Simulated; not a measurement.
Records of electronic-structure calculations.

## Lattice dynamics of SiPb (model cell, started as zinc blende)

Symmetry: F-43m, No. 216, cubic system. The conventional cell has a = 6.133 Å, b = 6.133 Å, c = 6.133 Å, α = 90.00°, β = 90.00°, γ = 90.00°. Pb has 4 Si at 2.66 Å nearest. Si has 4 Pb at 2.66 Å nearest. Farther neighbours are not listed.

| Quantity | Value |
| --- | --- |
| method | DFT LDA, scalar-relativistic, plane waves, PAW |
| program | unnamed code |
| settings of one run | cutoff 420 eV, 12×12×12 k-mesh, 4×4×4 q-mesh, Methfessel-Paxton occupations, smearing width 0.15 eV |
| cost | 5 runs, 11 min in all on 4 threads of Arm Neoverse N1, shared host (the runs of this entry) |
| notes | The structure was built from a prototype and need not be the compound’s stable phase. The program’s warnings: eigensolver not converged and phonon interpolation lacks quadrupole term. With no gap, or one that is small against the smearing, the frequencies hang on the k mesh and the smearing, most of all near Kohn anomalies. Spin-orbit coupling is left out, which can matter for the heavy elements here. A phonon run warned that its eigensolver left some bands unconverged in a pass. The starting cell was built on a prototype and not taken from a measurement, so the phase need not exist. These are harmonic frequencies at zero temperature: anharmonic shifts, linewidths and thermal expansion are left out. |
| space group after relaxation (within 0.01 Å) | F-43m |
| volume per atom | 28.8 Å³ |
| electronic character | no gap on this mesh |
| highest optical mode at the zone centre (no LO-TO term) | 284 cm⁻¹ |
| lowest optical zone-centre mode | 284 cm⁻¹ |
| lowest mode on the q mesh (acoustic modes at Γ apart) | 30.3 cm⁻¹ |
| highest frequency on the path or at a solved wavevector | 317 cm⁻¹ |
| zero-point energy per atom | 33.3 meV |
| heat capacity at 300 K | 22.9 J/(mol atoms K) |
| vibrational entropy at 300 K | 37.8 J/(mol atoms K) |
| Debye temperature (second moment) | 399 K |
| imaginary modes on the 4×4×4 q mesh | none |

The structure is a minimum as far as tested: no mode is imaginary at the 8 irreducible wavevectors of the 4×4×4 mesh, and the softest away from the acoustic zeros lies at 30 cm⁻¹. The optical modes at Γ form one degenerate level at 284 cm⁻¹.

## PbC (model cell, started as wurtzite): phonons and vibrational spectra

It takes space group P6_3mc (No. 186, hexagonal). Conventional cell: a = 3.720 Å, b = 3.720 Å, c = 6.096 Å, α = 90.00°, β = 90.00°, γ = 120.00°. Nearest to Pb lie 4 C at 2.28 to 2.29 Å. Nearest to C lie 4 Pb at 2.28 to 2.29 Å. Farther neighbours are not listed.

| Property | Result |
| --- | --- |
| method | DFT PBEsol, scalar-relativistic, plane waves, PAW |
| program | unnamed code |
| settings of one run | cutoff 420 eV, 12×12×6 k-mesh, 2×2×1 q-mesh, Methfessel-Paxton occupations, smearing width 0.15 eV |
| cost | 5 runs, 8.8 min in all on 4 threads of Arm Neoverse N1, shared host (the runs of this entry) |
| notes | The structure was built from a prototype and need not be the compound’s stable phase. The program’s warnings: phonon interpolation lacks dipole term. The q mesh is too sparse to interpolate, so only the solved wavevectors are given. With no gap, or one that is small against the smearing, the frequencies hang on the k mesh and the smearing, most of all near Kohn anomalies. Spin-orbit coupling is left out, which can matter for the heavy elements here. The starting cell was built on a prototype and not taken from a measurement, so the phase need not exist. These are harmonic frequencies at zero temperature: anharmonic shifts, linewidths and thermal expansion are left out. |
| space group after relaxation (within 0.01 Å) | P6_3mc |
| volume per atom | 18.3 Å³ |
| electronic character | no gap on this mesh |
| highest optical mode at the zone centre (no LO-TO term) | 546 cm⁻¹ |
| lowest optical zone-centre mode | 60.1 cm⁻¹ |
| lowest mode on the q mesh (acoustic modes at Γ apart) | 60.1 cm⁻¹ |
| imaginary modes on the 2×2×1 q mesh | none |

The structure is a minimum as far as tested: no mode is imaginary at the 2 irreducible wavevectors of the 2×2×1 mesh, and the softest away from the acoustic zeros lies at 60 cm⁻¹. The optical modes at Γ span 60 to 546 cm⁻¹.

[Hosts, paths, dates, database ids (printed as entryN), source tags and the programs' standing remarks are cut or masked in the printed files.]
